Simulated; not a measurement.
# A hypothetical structure for Ni3RhC, part 2 of 2

This structure for Ni3RhC is made up. Its elements were placed in a known structure type with a cell scaled to their sizes. What cell does the guess relax to, and how far off was it?

DFT, PBEsol, plane-wave PAW, files of the set soft_1, scalar-relativistic, ferromagnetic start, cell and ions relaxed at zero pressure; PAW set soft_1 (the session's first sound run).

So far: Starting point; Relaxing cell and atoms. The relaxed cell has a = 3.736 Å (conventional setting).

### Step 3. Bands of the relaxed cell

A second self-consistent run takes a narrower smearing and the mesh shown in its input; the bands follow along the standard path of the relaxed lattice.

This step: DFT, PBEsol, plane-wave PAW, files of the set soft_1, scalar-relativistic, no spin, bands and density of states at the relaxed cell; PAW set soft_1.

Contents of input.yaml:

```yaml
crystal:
  lattice:
    - [3.7359594798, 0.0, 0.0]
    - [0.0, 3.7359594798, 0.0]
    - [0.0, 0.0, 3.7359594798]
  atoms:
    - { symbol: Rh, position: [0.5, 0.5, 0.5] }
    - { symbol: Ni, position: [0.0, 0.0, 0.5] }
    - { symbol: Ni, position: [0.0, 0.5, 0.0] }
    - { symbol: Ni, position: [0.5, 0.0, 0.0] }
    - { symbol: C, position: [0.0, 0.0, 0.0] }
kpoints:
  mp_grid: { grid: [8, 8, 8] }
  band_path:
    path:
      - [[0.0, 0.0, 0.0], [0.0, 0.5, 0.0], [0.5, 0.5, 0.0], [0.0, 0.0, 0.0], [0.5, 0.5, 0.5], [0.0, 0.5, 0.0]]
      - [[0.5, 0.5, 0.0], [0.5, 0.5, 0.5]]
    npoints: 13
scf:
  occupations: { method: fermi_dirac, width: 0.03 }
  n_extra_bands: 9
hamiltonian:
  xc: pbesol
  pseudopotentials: { kind: paw, paw: { folder: soft_1 }, xc_functional: pbe }
output:
  forces: true
  stress: true
  write_bands: true
  dos: { projected: true }
  write_density: true
  write_potential: true
  elf: true
  volumetric_format: npy
```

Started as:

```bash
> dft run input.yaml --threads 4 --pin off --max-ram 8192MiB --backend cpu --events-out ev --progress --plain --runs-dir out
```

Numbers of over 12 decimals in the logs are rounded to 6 here.

The log of the run:

```text
[...]
Crystal: 5 atoms, lattice volume = 52.144 Å³
Basis set: ecut = 420 eV, 1021 PW (Γ), exchange–correlation on 50×50×50 points (8 copies of the dense FFT grid, shifted against one another)
Bands: 47, of which v1, the nominal top of the filled ones, is band 38 counted from 1 (37 counted from 0)
Symmetry: 48 space group operations
[...]
k-points: 35 of 512
[...]
SCF iter   1: F=—  HF=-24011.473537 eV  |F-HF|=—  |Δ(HF+E_count)|=         —  Δρ=4.02e-1  dr2=1.31e2  ethr=3.10e-3  ⟨swp⟩=5.4  Hψ=5382  notcnv=0
[...]
SCF iter  12: F=-23999.234946 eV  HF=-23999.234946 eV  |F-HF|=1.32e-9  |Δ(HF+E_count)|=   1.04e-8  Δρ=2.23e-6  dr2=1.50e-9  ethr=1.33e-10  ⟨swp⟩=13.7  Hψ=11057  notcnv=0
SCF 1 converged in 12 iterations: F = -23999.234946 eV  dr2 = 1.50e-9
[...]
NSCF: frozen V_eff on 80 k-points
SCF converged after 12 iterations
Free energy (F): -23999.234946 eV
[...]
Internal energy: -23999.208520 eV  (E = F + TS)
E sigma→0 (E₀):  -23999.221733 eV
Entropy (-TS):   -0.026426 eV (-5.285 meV/atom)
Fermi energy:    18.310272 eV
[...]
--- Stress (GPa, compression-positive) ---
       -0.069561       0.000000       0.000000
        0.000000      -0.069561       0.000000
        0.000000       0.000000      -0.069561
  P = ⅓ Tr σ = -0.0696 GPa (-0.696 kbar)
--- Band table (eV; the first three rows and the last of 35) ---
  k-point 0: bands = [... 34 lower, 17.7969, 18.2259, 18.2259, 18.8737, 18.8737, 18.8737, 22.1779, 25.0918, ... 5 higher]
  k-point 1: bands = [... 34 lower, 17.7379, 18.1847, 18.2343, 18.6865, 18.6865, 18.8693, 22.3088, 24.3099, ... 5 higher]
  k-point 2: bands = [... 34 lower, 17.7807, 18.1008, 18.1419, 18.3807, 18.3807, 18.8592, 22.5871, 23.3832, ... 5 higher]
  k-point 34: bands = [... 34 lower, 17.7964, 18.1020, 18.1020, 18.1020, 18.5033, 18.5033, 21.1174, 21.1174, ... 5 higher]
```

Run time: 2.2 s. Hardware: 4 threads of Intel Xeon Platinum 8488C (Sapphire Rapids), shared host; peak memory 0.51 GiB; 7.8 s of CPU time.

The column dr2 measures how far the density is from self-consistency, as an energy; F and HF (Harris–Foulkes) agree once it is small.

This step gave:

| Item | Value |
| --- | --- |
| free energy | -23999.2349 eV |
| energy at zero smearing | -23999.2217 eV |
| smearing term TS | 0.02643 eV |
| pressure | -0.06956 GPa |

bands.tsv at the labelled points (eV, zero at the Fermi level; the bands that come nearest the Fermi level along the path):

| point | band 34 | band 35 | band 36 | band 37 | band 38 | band 39 | band 40 | band 41 |
| --- | --- | --- | --- | --- | --- | --- | --- | --- |
| Γ | -0.77 | -0.51 | -0.08 | -0.08 | 0.56 | 0.56 | 0.56 | 3.87 |
| X | -1.09 | -0.77 | -0.70 | -0.30 | 0.37 | 0.37 | 0.54 | 4.10 |
| M | -0.99 | -0.96 | -0.96 | 0.00 | 0.00 | 0.13 | 1.34 | 1.83 |
| Γ | -0.77 | -0.51 | -0.08 | -0.08 | 0.56 | 0.56 | 0.56 | 3.87 |
| R | -0.51 | -0.51 | -0.21 | -0.21 | -0.21 | 0.19 | 0.19 | 2.81 |
| X | -1.09 | -0.77 | -0.70 | -0.30 | 0.37 | 0.37 | 0.54 | 4.10 |
| M | -0.99 | -0.96 | -0.96 | 0.00 | 0.00 | 0.13 | 1.34 | 1.83 |
| R | -0.51 | -0.51 | -0.21 | -0.21 | -0.21 | 0.19 | 0.19 | 2.81 |

States per cell as run, both spins, in windows of 1 eV, from dos.tsv (zero at the Fermi level):

```csv
from,to,total
-8,-7,1.43
-7,-6,2.09
-6,-5,2.17
-5,-4,2.60
-4,-3,7.29
-3,-2,8.32
-2,-1,6.69
-1,0,10.52
0,1,3.76
1,2,1.12
2,3,0.60
3,4,0.94
4,5,1.67
5,6,1.94
```

A further 34.0 states lie below the table's range.

ELF in the ac plane at fractional y = 0.000, with atoms of Ni and C within 0.2 Å of it. It is the smooth field of the valence electrons, not physical close to the nuclei.

Ten even steps from '_' (0.05) to '@' (0.97), each cell a mean:
```
..==##==..--##@@**::..++**--
**##**--..::--==--....++##**
======::..............--====
............................
++--....................::==
@@##--..................==%%
@@%%--..................==%%
**==::..................::++
::..........................
------::..............::----
##****--....::::::....==****
--++##==..--**%%++::..++##==
__::**==..==@@@@%%--..++**..
```
Columns run along a (3.7 Å), rows up along c (3.7 Å). Atoms in or near the plane, at fractional coordinates: Ni at (0.00, 0.50), Ni at (0.50, 0.00), C at (0.00, 0.00).

Valence density in the ac plane at fractional y = 0.000, with atoms of Ni and C within 0.2 Å of it. It is the smooth field of the valence electrons, not physical close to the nuclei.

Ten steps, logarithmic in the rise over the least value, from '_' (0 e/Å³) to '@' (53 e/Å³), each cell a mean:
```
::::::..::++%%%%##==::..::::
::::......--++++==::......::
......____....::..______....
::::..__________________..::
**++--..______________..--++
@@%%==..______________::++%%
@@%%++..______________::**%%
##**--..______________..==**
----..________________..::--
......______......______....
::::......::--==--........::
::::::..::==##%%**--....::::
::::::..::**@@@@%%++::..::::
```
Columns run along a (3.7 Å), rows up along c (3.7 Å). Atoms in or near the plane, at fractional coordinates: Ni at (0.00, 0.50), Ni at (0.50, 0.00), C at (0.00, 0.00).

Electrostatic potential energy in the ac plane at fractional y = 0.000, with atoms of Ni and C within 0.2 Å of it. With pseudopotentials it is smooth inside the atoms' cores, unlike the true potential.

Values in eV, 13 rows by 14 columns, each cell a mean:
```
-31 -26  -5   9  -2  -3  17  25  11  -5   1   8 -11 -28
-16  -7   8  14   7  -4  -2   1  -4  -2   9  14   5 -10
  6  10  15  17  16  10   3   1   5  12  17  17  14   9
 -4  -1   8  17  19  18  17  17  18  19  18  15   6  -2
  3  -2  -4  10  18  20  21  21  21  20  18   6  -5  -1
 27  15  -3   4  17  21  22  22  22  20  16  -1   0  20
 30  19  -2   3  17  21  22  22  22  20  15  -2   1  24
 11   2  -5   8  18  21  21  21  21  20  17   3  -4   5
 -6  -4   4  15  19  19  19  19  19  19  18  12   1  -5
  5   9  14  18  17  14   8   6   9  15  18  17  13   7
 -5   2  12  16  11   0  -4  -4  -4   3  13  15  10   0
-31 -23  -2  10   0  -4  11  19   6  -6   3   9  -8 -26
-31 -31 -11   7  -4   0  25  32  19  -4  -1   5 -18 -31
```
Columns run along a (3.7 Å; values clipped at the 3rd and 97th percentile), rows up along c (3.7 Å). Atoms in or near the plane, at fractional coordinates: Ni at (0.00, 0.50), Ni at (0.50, 0.00), C at (0.00, 0.00).

### Step 4. Results

| Item | Value |
| --- | --- |
| space group, relaxed | Pm-3m |
| conventional cell | a = 3.736, b = 3.736, c = 3.736 Å; α = 90.0°, β = 90.0°, γ = 90.0° |
| volume per atom | 10.43 Å³ (guess 8.63) |
| total moment | 0.00 μB in the cell of 5 atoms |

Ni3RhC relaxes to Pm-3m with a = 3.736, b = 3.736 and c = 3.736 Å. The guessed volume was 17 % too small. The space group Pm-3m was held in the relaxation, so the end point is a stationary structure within it and may be a saddle against distortions or other arrangements. The moments died out from this one start and weren't seeded again at the relaxed cell. Bands cross the Fermi level, so it is a metal or semimetal at this level. The electron count is odd, which forces that without spin polarisation or a larger cell. On the 8×8×8 mesh with the narrower smearing (relaxed on 8×8×8) the forces vanish, as symmetry may demand, and the largest stress component is 0.070 GPa, against the relaxation's thresholds of 0.015 eV/Å and 0.05 GPa. The cutoff wasn't tested. No dispersion term is used, so weakly bound directions may come out too long. Nothing here tests whether the compound is stable against decomposition.

[Logs are printed without paths, hosts, clocks, repeated set-up lines and the standing remarks that a program may print on its own settings, such as how far it seeks lower states.]

[Hosts, paths, dates, database ids (printed as entryN), source tags and the programs' standing remarks are cut or masked in the printed files.]
